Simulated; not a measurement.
# Ca on Zr(0001): change of the work function, part 3 of 5

Wanted: Δφ(θ) for Ca/Zr(0001), starting from the hcp site.

Plane-wave DFT, PBE, built-in PAW (the session's first sound run).

So far, work function, upper face (eV): step 2 (the clean slab) 4.17; step 3 (37 atoms, coverage 0.111 ML, cell 3x3) 2.94.

## Step 4: The covered slab, k-mesh 6×6×1, coverage 0.25 ML

System of this step: Ca/Zr(0001). The cell holds 17 atoms: 16 Zr and 1 Ca. Its edges and angles: a = 6.460 Å, b = 6.460 Å, c = 28.859 Å, α = 90.0°, β = 90.0°, γ = 60.0°. Vacuum lies along c.

Another coverage, to see how the dipoles act on each other as their distance changes.

The input, input.yaml:

```yaml
crystal:
  lattice:
    - [6.46, 0.0, 0.0]
    - [3.23, 5.5945241084, 0.0]
    - [0.0, 0.0, 28.8591507499]
  atoms:
    - { symbol: Zr, position: [0.3333333333, 0.3333333333, 0.3118594888] }
    - { symbol: Zr, position: [0.0, 0.0, 0.401006083] }
    - { symbol: Zr, position: [0.3333333333, 0.3333333333, 0.4935757147] }
    - { symbol: Zr, position: [0.0, 0.0, 0.5779889739] }
    - { symbol: Zr, position: [0.3333333333, 0.8333333333, 0.3118594888] }
    - { symbol: Zr, position: [0.0, 0.5, 0.401006083] }
    - { symbol: Zr, position: [0.3333333333, 0.8333333333, 0.4935757147] }
    - { symbol: Zr, position: [0.0, 0.5, 0.5779889739] }
    - { symbol: Zr, position: [0.8333333333, 0.3333333333, 0.3118594888] }
    - { symbol: Zr, position: [0.5, 0.0, 0.401006083] }
    - { symbol: Zr, position: [0.8333333333, 0.3333333333, 0.4935757147] }
    - { symbol: Zr, position: [0.5, 0.0, 0.5779889739] }
    - { symbol: Zr, position: [0.8333333333, 0.8333333333, 0.3118594888] }
    - { symbol: Zr, position: [0.5, 0.5, 0.401006083] }
    - { symbol: Zr, position: [0.8333333333, 0.8333333333, 0.4935757147] }
    - { symbol: Zr, position: [0.5, 0.5, 0.5779889739] }
    - { symbol: Ca, position: [0.3333333333, 0.3333333333, 0.6881405112] }
kpoints:
  mp_grid: { grid: [6, 6, 1] }
hamiltonian:
  xc: pbe
scf:
  occupations: { method: fermi_dirac, width: 0.1 }
  convergence: { dr2_threshold: 1.0e-08 }
efield:
  axis: 3
  dipole_correction: true
  ramp_position: 0.97
  ramp_width: 0.06
relax:
  f_tol: 0.02
  max_steps: 60
  constraints: [{ sites: [0, 1, 4, 5, 8, 9, 12, 13] }]
output:
  bader: true
  dos: { projected: true, e_range: [-8, 4] }
  write_potential: true
  write_density: true
  volumetric_format: npy
  elf: true
```

Command:

```console
dft run input.yaml --threads 4 --pin off --max-ram 12288MiB --backend cpu --events-out ev --progress --plain --runs-dir out
```

Numbers of over 12 decimals in the logs are rounded to 6 here.

The log of the run:

```text
[...]
Crystal: 17 atoms, lattice volume = 1042.988 Å³
Basis set: ecut = 420 eV, 20365 PW (Γ), exchange–correlation on 90×90×400 points (8 copies of the dense FFT grid, shifted against one another)
Bands: 122, of which v1, the nominal top of the filled ones, is band 101 counted from 1 (100 counted from 0)
Symmetry: 6 space group operations
[...]
k-points: 7 of 36 (time reversal used)
[...]
SCF iter   1: F=—  HF=-68751.862852 eV  |F-HF|=—  |Δ(HF+E_count)|=         —  Δρ=6.66e-3  dr2=2.57e1  ethr=1.77e-3  p=0.551 e·Å  D=9.56e-2 V/Å  ΔV_dip=-2.76 eV  dr2_dipole=2.14e1  V_vac-E_F(+/−)=1.45/4.21 eV  ⟨swp⟩=15.1  Hψ=5317  notcnv=0
[...]
SCF iter  11: F=-68751.400567 eV  HF=-68751.400567 eV  |F-HF|=1.06e-9  |Δ(HF+E_count)|=   3.10e-9  Δρ=2.56e-7  dr2=2.08e-9  ethr=4.95e-12  p=0.369 e·Å  D=6.40e-2 V/Å  ΔV_dip=-1.85 eV  dr2_dipole=3.20e-10  V_vac-E_F(+/−)=2.33/4.18 eV  ⟨swp⟩=11.0  Hψ=6456  notcnv=0
SCF 1 converged in 11 iterations: F = -68751.400567 eV  dr2 = 2.08e-9
[...]
relax step   1: F+E_penalty+E_count = -68751.40056672 eV  Δ(F+E_penalty+E_count) = +0.000e0 eV  max|allowed force component| = 9.738e-1 eV/Å  Δτ_max = 0.0000 Å  (11 SCF iters, accepted)
[...]
SCF iter   9: F=-68751.604352 eV  HF=-68751.604352 eV  |F-HF|=6.26e-10  |Δ(HF+E_count)|=   5.12e-8  Δρ=4.60e-7  dr2=4.70e-9  ethr=4.95e-12  p=0.391 e·Å  D=6.79e-2 V/Å  ΔV_dip=-1.96 eV  dr2_dipole=2.20e-10  V_vac-E_F(+/−)=2.22/4.18 eV  ⟨swp⟩=11.6  Hψ=6803  notcnv=0
SCF 2 converged in 9 iterations: F = -68751.604352 eV  dr2 = 4.70e-9
[...]
relax step   2: F+E_penalty+E_count = -68751.60435205 eV  Δ(F+E_penalty+E_count) = -2.038e-1 eV  max|allowed force component| = 8.003e-1 eV/Å  Δτ_max = 0.1957 Å  (9 SCF iters, accepted)
[...]
SCF iter   9: F=-68751.728197 eV  HF=-68751.728197 eV  |F-HF|=2.28e-9  |Δ(HF+E_count)|=   1.18e-8  Δρ=3.54e-7  dr2=4.62e-9  ethr=1.00e-12  p=0.392 e·Å  D=6.81e-2 V/Å  ΔV_dip=-1.96 eV  dr2_dipole=2.88e-10  V_vac-E_F(+/−)=2.22/4.18 eV  ⟨swp⟩=10.3  Hψ=5962  notcnv=0
SCF 3 converged in 9 iterations: F = -68751.728197 eV  dr2 = 4.62e-9
relax step   3: F+E_penalty+E_count = -68751.72819729 eV  Δ(F+E_penalty+E_count) = -1.238e-1 eV  max|allowed force component| = 2.047e-1 eV/Å  Δτ_max = 0.1950 Å  (9 SCF iters, accepted)
[...]
relax step   4: F+E_penalty+E_count = -68751.74625675 eV  Δ(F+E_penalty+E_count) = -1.806e-2 eV  max|allowed force component| = 1.241e-1 eV/Å  Δτ_max = 0.1424 Å  (9 SCF iters, accepted)
[...]
relax step   5: F+E_penalty+E_count = -68751.74923297 eV  Δ(F+E_penalty+E_count) = -2.976e-3 eV  max|allowed force component| = 2.918e-2 eV/Å  Δτ_max = 0.0383 Å  (8 SCF iters, accepted)
SCF iter   1: F=—  HF=-68751.751081 eV  |F-HF|=—  |Δ(HF+E_count)|=         —  Δρ=2.70e-4  dr2=4.86e-3  ethr=2.20e-5  p=0.388 e·Å  D=6.73e-2 V/Å  ΔV_dip=-1.94 eV  dr2_dipole=5.69e-4  V_vac-E_F(+/−)=2.24/4.19 eV  ⟨swp⟩=2.0  Hψ=1331  notcnv=0
[...]
SCF iter   7: F=-68751.749598 eV  HF=-68751.749598 eV  |F-HF|=5.38e-10  |Δ(HF+E_count)|=   1.02e-8  Δρ=4.32e-7  dr2=4.36e-9  ethr=4.95e-12  p=0.388 e·Å  D=6.73e-2 V/Å  ΔV_dip=-1.94 eV  dr2_dipole=3.32e-11  V_vac-E_F(+/−)=2.24/4.19 eV  ⟨swp⟩=11.3  Hψ=6265  notcnv=0
SCF 6 converged in 7 iterations: F = -68751.749598 eV  dr2 = 4.36e-9
[...]
relax step   6: F+E_penalty+E_count = -68751.74959820 eV  Δ(F+E_penalty+E_count) = -3.652e-4 eV  max|allowed force component| = 8.563e-3 eV/Å  Δτ_max = 0.0065 Å  (7 SCF iters, accepted)
[...]
SCF converged after 7 iterations
Free energy (F): -68751.749598 eV
[...]
Internal energy: -68750.883365 eV  (E = F + TS)
E sigma→0 (E₀):  -68751.316482 eV
Entropy (-TS):   -0.866233 eV (-50.955 meV/atom)
Fermi energy:    3.341525 eV
Dipole field:    D = 0.067248 V/Å  (p = 0.387615 e·Å, saw-weighted, corrected)
Work function:   Φ+ = 2.2445 eV   Φ− = 4.1853 eV
[...]
--- Forces (eV/Å), atoms counted from 1 ---
  atom   1  Zr    -0.00000000     0.00000000     0.37773250
  atom   2  Zr     0.00000000    -0.00000000    -0.22250992
  atom   3  Zr    -0.00000000     0.00000000    -0.00296263
  atom   4  Zr    -0.00000000     0.00000000     0.00856066
  atom   5  Zr     0.00608672    -0.00351417     0.42781499
  atom   6  Zr    -0.06609806     0.03816173    -0.48092582
  atom   7  Zr     0.00741586    -0.00428155    -0.00156404
  atom   8  Zr     0.00072181    -0.00041674     0.00048722
  atom   9  Zr    -0.00000000     0.00702833     0.42781499
  atom  10  Zr     0.00000000    -0.07632347    -0.48092582
  atom  11  Zr     0.00000000     0.00856310    -0.00156404
  atom  12  Zr    -0.00000000     0.00083348     0.00048722
  atom  13  Zr    -0.00608672    -0.00351417     0.42781499
  atom  14  Zr     0.06609806     0.03816173    -0.48092582
  atom  15  Zr    -0.00741586    -0.00428155    -0.00156404
  atom  16  Zr    -0.00072181    -0.00041674     0.00048722
  atom  17  Ca    -0.00000000    -0.00000000     0.00175865
  max |Σ_I F_I| component: 1.63e-5 eV/Å
--- Band table (eV; the first three rows and the last of 7) ---
  k-point 0: bands = [... 97 lower, 3.2921, 3.7882, 3.8985, 3.8985, 3.9007, 4.0071, 4.1529, 4.1529, ... 17 higher]
  k-point 1: bands = [... 97 lower, 3.2816, 3.6544, 3.6755, 3.7224, 3.7447, 3.8016, 3.9180, 3.9775, ... 17 higher]
  k-point 2: bands = [... 97 lower, 3.1617, 3.2003, 3.3371, 3.3531, 3.3651, 3.4641, 3.5608, 3.6309, ... 17 higher]
  k-point 6: bands = [... 97 lower, 2.8133, 2.8496, 2.8818, 2.9157, 2.9803, 3.2762, 3.3661, 3.3869, ... 17 higher]
--- Relaxed structure (6 steps of the walk, 6 accepted, 0 SCFs on fresh bases) ---
  F+E_penalty+E_count = -68751.74959820 eV   max|allowed force component| = 8.563e-3 eV/Å
  atoms:
    - { symbol: Zr, position: [0.333333, 0.333333, 0.3118594888] }
[...]
- { symbol: Zr, position: [0.333333, 0.333333, 0.489586] }
    - { symbol: Zr, position: [1.2079265678703814e-17, 1.632680918509386e-17, 0.585406] }
    - { symbol: Zr, position: [0.333333, 0.833333, 0.3118594888] }
    - { symbol: Zr, position: [5.551115123125783e-17, 0.5, 0.401006083] }
    - { symbol: Zr, position: [0.327679, 0.836161, 0.493869] }
    - { symbol: Zr, position: [0.0084031, 0.495798, 0.577550] }
    - { symbol: Zr, position: [0.833333, 0.333333, 0.3118594888] }
    - { symbol: Zr, position: [0.500000, 1.632680918509386e-17, 0.401006083] }
    - { symbol: Zr, position: [0.836161, 0.327679, 0.493869] }
    - { symbol: Zr, position: [0.495798, 0.0084031, 0.577550] }
    - { symbol: Zr, position: [0.833333, 0.833333, 0.3118594888] }
    - { symbol: Zr, position: [0.500000, 0.5, 0.401006083] }
    - { symbol: Zr, position: [0.836161, 0.836161, 0.493869] }
    - { symbol: Zr, position: [0.495798, 0.495798, 0.577550] }
    - { symbol: Ca, position: [0.333333, 0.333333, 0.673490] }
--- Bader charges: 17 sites ---
  site symbol  charge [e]  shift [e]
     0     Zr     -0.0698     0.0000
     1     Zr      0.0333     0.0000
     2     Zr      0.0386     0.0000
     3     Zr      0.0215     0.0000
     4     Zr     -0.0667     0.0000
     5     Zr      0.0815     0.0000
     6     Zr      0.0981     0.0000
     7     Zr     -0.3991     0.0000
     8     Zr     -0.0667     0.0000
     9     Zr      0.0814     0.0000
    10     Zr      0.0981     0.0000
    11     Zr     -0.3987     0.0000
    12     Zr     -0.0667     0.0000
    13     Zr      0.0815     0.0000
    14     Zr      0.0981     0.0000
    15     Zr     -0.3989     0.0000
    16     Ca      0.8346     0.0000
  estimated error of the sums over rays = 7.1e-4 e
```

Wall time 3.1 min (4 threads of Arm Neoverse V2, shared host); peak memory 3 GiB; 12 min of CPU time.

The steps of the relaxation:

```tsv
step	energy less that of the first step (eV)	largest force component (eV/Å)
1	0.0000	0.9738
2	-0.2038	0.8003
3	-0.3276	0.2047
4	-0.3457	0.1241
5	-0.3487	0.0292
6	-0.3490	0.0086
```

Forces are held to the 6 operations that the run works with; a distortion that breaks them can't arise in this run.

The atoms that moved most (Å):

```tsv
atom	dx	dy	dz	length
Ca17	0.000	0.000	-0.423	0.423
Zr4	0.000	0.000	0.214	0.214
Zr3	0.000	0.000	-0.115	0.115
Zr8	0.041	-0.024	-0.013	0.049
Zr12	0.000	0.047	-0.013	0.049
Zr16	-0.041	-0.024	-0.013	0.049
Zr15	0.027	0.016	0.008	0.033
Zr11	0.000	-0.032	0.008	0.033
```

This step gave:

| Property | Result |
| --- | --- |
| energy at zero smearing | -68751.3165 eV |
| work function, upper face | 2.245 eV |
| work function, lower face | 4.185 eV |
| dipole along the normal | 0.3876 e·Å |
| step between the vacuum levels | -1.941 eV |

Running mean over 2.573 Å of the planar mean; the ramp of the sawtooth is left out. Table of electron's electrostatic potential energy less the Fermi level by z:

```tsv
z (Å)	electron's electrostatic potential energy less the Fermi level (eV)
4	4.18
5	4.16
6	3.92
7	2.13
8	-5.12
9	-8.44
10	-8.31
11	-8.28
12	-8.18
13	-7.76
14	-8.26
15	-8.72
16	-8.67
17	-8.11
18	-3.80
19	0.138
20	0.357
21	1.40
22	2.08
23	2.21
24	2.24
25	2.24
```

The density of states has structure finer than the step of the table below, so its rows give means over 0.25 eV, whole bins alone (the curve runs from -8 to 1.05 eV). Peaks (eV: height): -2.740: 69.7, -1.320: 38.7, -0.840: 61.8, -0.750: 47.1, -0.090: 44.7, 0.300: 51.3, 0.810: 52.5.

The density of states by energy, zero at the Fermi level; means over each step:

```tsv
energy (eV)	density of states (states/eV a cell)
-5.50	0
-5.25	0.168
-5.00	1.09
-4.75	1.18
-4.50	1.23
-4.25	2.32
-4.00	3.18
-3.75	2.70
-3.50	2.49
-3.25	7.78
-3.00	3.51
-2.75	17.1
-2.50	16.5
-2.25	19.2
-2.00	22.8
-1.75	16.0
-1.50	19.3
-1.25	22.4
-1.00	22.6
-0.75	31.9
-0.50	13.3
-0.25	25.5
0.00	25.6
0.25	29.2
0.50	28.0
0.75	34.7
```

Projected DOS per atom over height of the atomic layer and energy from the Fermi level. Layers: Zr4 Zr4 Zr4 Zr4 Ca from below.

Ten even steps from '_' (0.00 states/eV) to '@' (2.22 states/eV), each cell a mean:
```
%%%%##@@::
@@++++##::
@@++++##..
##====++..
**##**##..
++++++##==
======++..
++**##++__
--++++==__
::----::__
........__
__________
__________
__________
__________
__________
__________
__________
__________
__________
__________
__________
```
Columns: height of the atomic layer (Å) from 9 to 19.4; rows upwards: energy from the Fermi level (eV) from -7.96 to 1.04.

ELF in the ca plane at fractional y = 0.328, with atoms of Zr and Ca within 0.2 Å of it. It is the smooth field of the valence electrons, not physical close to the nuclei.

Values, 9 rows by 16 columns, each cell a mean:
```
0.37 0.34 0.35 0.44 0.63 0.28 0.35 0.32 0.44 0.34 0.18 0.07 0.02 0.00 0.00 0.00
0.48 0.62 0.47 0.57 0.55 0.39 0.62 0.48 0.43 0.28 0.13 0.04 0.01 0.00 0.00 0.00
0.30 0.23 0.29 0.32 0.48 0.24 0.24 0.24 0.46 0.38 0.21 0.10 0.03 0.00 0.00 0.00
0.24 0.33 0.24 0.31 0.26 0.28 0.34 0.24 0.42 0.16 0.15 0.28 0.15 0.03 0.00 0.00
0.27 0.23 0.26 0.30 0.35 0.26 0.24 0.29 0.25 0.44 0.13 0.39 0.42 0.10 0.01 0.00
0.45 0.57 0.44 0.58 0.60 0.38 0.54 0.52 0.44 0.83 0.41 0.38 0.61 0.19 0.02 0.00
0.40 0.43 0.38 0.55 0.62 0.34 0.41 0.45 0.37 0.82 0.34 0.38 0.57 0.17 0.01 0.00
0.25 0.25 0.24 0.25 0.26 0.27 0.27 0.26 0.27 0.21 0.09 0.37 0.33 0.07 0.01 0.00
0.24 0.29 0.24 0.28 0.24 0.26 0.30 0.22 0.47 0.26 0.20 0.22 0.09 0.02 0.00 0.00
```
Columns run along c (16.0 Å, from fractional 0.35 to 0.91 of the cell), rows up along a (6.5 Å). Atoms in or near the plane, at fractional coordinates: Zr at (0.49, 0.33), Zr at (0.49, 0.84), Ca at (0.67, 0.33).

Electrostatic potential energy in the ca plane at fractional y = 0.328, with atoms of Zr and Ca within 0.2 Å of it. With pseudopotentials it is smooth inside the atoms' cores, unlike the true potential.

Values in eV, 9 rows by 16 columns, each cell a mean:
```
  3   2   3 -18 -33   0   2   4   7   7   6   6   6   6   6   6
  2   5   4 -30 -48  -3   5   6   7   7   7   6   6   6   6   6
  2  -1   3  -9 -20   1   0   3   7   7   6   6   6   6   6   6
  1 -10   1   3   2   2 -10  -1   5   4   4   6   6   6   6   6
  2  -3   2  -7 -11   2  -4   1   0 -11   0   5   6   6   6   6
  2   4   3 -34 -42   0   4   5 -13 -47  -9   4   6   6   6   6
  3   3   3 -28 -35   1   3   4  -9 -39  -6   4   6   6   6   6
  2  -6   1  -1  -3   2  -7   0   3  -3   2   5   6   6   6   6
  1  -8   1   2   0   2  -8   0   6   5   5   6   6   6   6   6
```
Columns run along c (16.0 Å, from fractional 0.35 to 0.91 of the cell; values clipped at the 3rd and 97th percentile), rows up along a (6.5 Å). Atoms in or near the plane, at fractional coordinates: Zr at (0.49, 0.33), Zr at (0.49, 0.84), Ca at (0.67, 0.33).

Valence density in the ca plane at fractional y = 0.328, with atoms of Zr and Ca within 0.2 Å of it. It is the smooth field of the valence electrons, not physical close to the nuclei.

Values in e/Å³, 9 rows by 16 columns, each cell a mean:
```
0.2 0.2 0.2 1.1 2.2 0.3 0.2 0.1 0.0 0.0 0.0 0.0 0.0 0.0 0.0 0.0
0.2 0.2 0.2 2.0 3.3 0.4 0.2 0.1 0.0 0.0 0.0 0.0 0.0 0.0 0.0 0.0
0.2 0.3 0.2 0.6 1.2 0.2 0.3 0.1 0.0 0.0 0.0 0.0 0.0 0.0 0.0 0.0
0.2 0.5 0.2 0.2 0.2 0.2 0.6 0.2 0.1 0.0 0.0 0.0 0.0 0.0 0.0 0.0
0.2 0.3 0.2 0.5 0.7 0.2 0.4 0.2 0.2 0.6 0.1 0.0 0.0 0.0 0.0 0.0
0.2 0.2 0.2 2.3 2.9 0.3 0.2 0.2 0.9 4.6 0.5 0.0 0.0 0.0 0.0 0.0
0.2 0.2 0.2 1.8 2.3 0.2 0.2 0.2 0.6 3.2 0.3 0.0 0.0 0.0 0.0 0.0
0.2 0.4 0.2 0.3 0.3 0.2 0.5 0.2 0.1 0.2 0.0 0.0 0.0 0.0 0.0 0.0
0.2 0.5 0.2 0.2 0.2 0.2 0.5 0.2 0.1 0.0 0.0 0.0 0.0 0.0 0.0 0.0
```
Columns run along c (16.0 Å, from fractional 0.35 to 0.91 of the cell), rows up along a (6.5 Å). Atoms in or near the plane, at fractional coordinates: Zr at (0.49, 0.33), Zr at (0.49, 0.84), Ca at (0.67, 0.33).

The relaxation took 6 steps and lowered the energy by 0.35 eV; the largest force on the free atoms ends at 0.0086 eV/Å.

By hand: a sheet of dipoles makes a step −p/(ε₀A) in the electron's potential. With e/ε₀ = 180.95 V·Å, p = 0.3876 e·Å and A = 36.14 Å², that is −180.95 × (0.3876) / 36.14 = -1.941 eV, and the two vacuum levels of the run differ by -1.941 eV.

The covered face has 2.24 eV, -1.92 eV against the clean one; the bare back face has moved by +0.00 eV, a measure of how thin the slab is.

## Step 5: Work function against coverage

This step: plane-wave DFT, PBE, built-in PAW; work function against coverage.

The runs are now put side by side.

This step gave:

| Item | Value |
| --- | --- |
| work function of the clean face | 4.166 eV |
| largest change of the work function | -1.922 eV |

The work function of the covered face by coverage:

```tsv
coverage (adsorbates/nm²)	work function of the covered face (eV)
0.00	4.17
1.23	2.94
2.77	2.24
```

The dipole per adsorbate comes from the change of the cell's dipole. Coverage, by row:

```tsv
coverage (1/nm²)	coverage (ML)	work function (eV)	change (eV)	dipole per adsorbate, positive end outwards (debye)	mean height of the added atoms over the highest substrate atom (Å)
1.23	0.1111	2.942	-1.224	2.655	2.586
2.767	0.25	2.245	-1.922	1.846	2.542
```

## Step 6: The slab at 0.25 ML, atoms frozen

This step: plane-wave DFT, PBE, built-in PAW.

To see where the charge goes, the covered slab, the bare substrate and the adsorbate layer are each run at the same frozen positions and on the same grid.

The input, input.yaml:

```yaml
crystal:
  lattice:
    - [6.46, 0.0, 0.0]
    - [3.23, 5.5945241084, 0.0]
    - [0.0, 0.0, 28.8591507499]
  atoms:
    - { symbol: Zr, position: [0.3333333333, 0.3333333333, 0.3118594888] }
    - { symbol: Zr, position: [0.0, 0.0, 0.401006083] }
    - { symbol: Zr, position: [0.3333333333, 0.3333333333, 0.4895861784] }
    - { symbol: Zr, position: [0.0, 0.0, 0.5854056141] }
    - { symbol: Zr, position: [0.3333333333, 0.8333333333, 0.3118594888] }
    - { symbol: Zr, position: [0.0, 0.5, 0.401006083] }
    - { symbol: Zr, position: [0.3276787935, 0.8361606033, 0.4938690436] }
    - { symbol: Zr, position: [0.0084030979, 0.4957984511, 0.5775498095] }
    - { symbol: Zr, position: [0.8333333333, 0.3333333333, 0.3118594888] }
    - { symbol: Zr, position: [0.5, 0.0, 0.401006083] }
    - { symbol: Zr, position: [0.8361606033, 0.3276787935, 0.4938690436] }
    - { symbol: Zr, position: [0.4957984511, 0.0084030979, 0.5775498095] }
    - { symbol: Zr, position: [0.8333333333, 0.8333333333, 0.3118594888] }
    - { symbol: Zr, position: [0.5, 0.5, 0.401006083] }
    - { symbol: Zr, position: [0.8361606033, 0.8361606033, 0.4938690436] }
    - { symbol: Zr, position: [0.4957984511, 0.4957984511, 0.5775498095] }
    - { symbol: Ca, position: [0.3333333333, 0.3333333333, 0.6734901142] }
kpoints:
  mp_grid: { grid: [6, 6, 1] }
hamiltonian:
  xc: pbe
scf:
  occupations: { method: fermi_dirac, width: 0.1 }
  convergence: { dr2_threshold: 1.0e-08 }
efield:
  axis: 3
  dipole_correction: true
  ramp_position: 0.97
  ramp_width: 0.06
output:
  write_potential: true
  write_density: true
  volumetric_format: npy
```

The log of the run:

```text
[...]
Crystal: 17 atoms, lattice volume = 1042.988 Å³
Basis set: ecut = 420 eV, 20365 PW (Γ)
Bands: 122, of which v1, the nominal top of the filled ones, is band 101 counted from 1 (100 counted from 0)
Symmetry: 6 space group operations
[...]
k-points: 7 of 36 (time reversal used)
[...]
SCF iter   1: F=—  HF=-68751.861327 eV  |F-HF|=—  |Δ(HF+E_count)|=         —  Δρ=4.53e-3  dr2=5.58e0  ethr=1.77e-3  p=0.474 e·Å  D=8.22e-2 V/Å  ΔV_dip=-2.37 eV  dr2_dipole=3.76e0  V_vac-E_F(+/−)=1.80/4.17 eV  ⟨swp⟩=13.6  Hψ=4666  notcnv=0
[...]
SCF iter  10: F=-68751.749609 eV  HF=-68751.749609 eV  |F-HF|=1.48e-9  |Δ(HF+E_count)|=   6.53e-9  Δρ=3.22e-7  dr2=3.02e-9  ethr=4.95e-12  p=0.388 e·Å  D=6.72e-2 V/Å  ΔV_dip=-1.94 eV  dr2_dipole=6.25e-11  V_vac-E_F(+/−)=2.25/4.19 eV  ⟨swp⟩=10.9  Hψ=2264  notcnv=0
SCF 1 converged in 10 iterations: F = -68751.749609 eV  dr2 = 3.02e-9
[...]
SCF converged after 10 iterations
Free energy (F): -68751.749609 eV
[...]
Internal energy: -68750.883372 eV  (E = F + TS)
E sigma→0 (E₀):  -68751.316490 eV
Entropy (-TS):   -0.866237 eV (-50.955 meV/atom)
Fermi energy:    3.341417 eV
Dipole field:    D = 0.067225 V/Å  (p = 0.387479 e·Å, saw-weighted, corrected)
Work function:   Φ+ = 2.2451 eV   Φ− = 4.1852 eV
[...]
--- Band table (eV; the first three rows and the last of 7) ---
  k-point 0: bands = [... 97 lower, 3.2920, 3.7880, 3.8983, 3.8983, 3.9005, 4.0070, 4.1528, 4.1528, ... 17 higher]
  k-point 1: bands = [... 97 lower, 3.2815, 3.6542, 3.6754, 3.7223, 3.7446, 3.8015, 3.9177, 3.9774, ... 17 higher]
  k-point 2: bands = [... 97 lower, 3.1616, 3.2002, 3.3370, 3.3530, 3.3650, 3.4640, 3.5607, 3.6307, ... 17 higher]
  k-point 6: bands = [... 97 lower, 2.8132, 2.8495, 2.8817, 2.9155, 2.9802, 3.2761, 3.3660, 3.3868, ... 17 higher]
```

Run time: 37 s. Hardware: 4 threads; peak memory 2.8 GiB.

In the SCF lines HF is the Harris–Foulkes energy and dr2 the Hartree energy of the density residual, in eV; the loop may stop once dr2 is under the threshold and the program's other checks hold. Hψ counts applications of the Hamiltonian.

Numbers from this step:

```yaml
dipole_along_the_normal: 0.3875 e·Å
step_between_the_vacuum_levels: -1.940 eV
```

The work function of the upper face is 2.25 eV.

(Part 3 of 5 ends here.)

[Logs are printed without paths, hosts, clocks, repeated set-up lines and the standing remarks that a program may print on its own settings, such as how far it seeks lower states.]

[Hosts, paths, dates, database ids (printed as entryN), source tags and the programs' standing remarks are cut or masked in the printed files.]

[Maps of the electrostatic potential energy from the program leave out the sawtooth potential of an applied field or a dipole correction, so their vacuum need not be flat; planar profiles and work functions include it.]

[The density of states shown here was stored with 400 of the rows of the run's finer table, so its peaks can read low, often by over a quarter, or be missed, and its means over a window can be off by a tenth or more.]
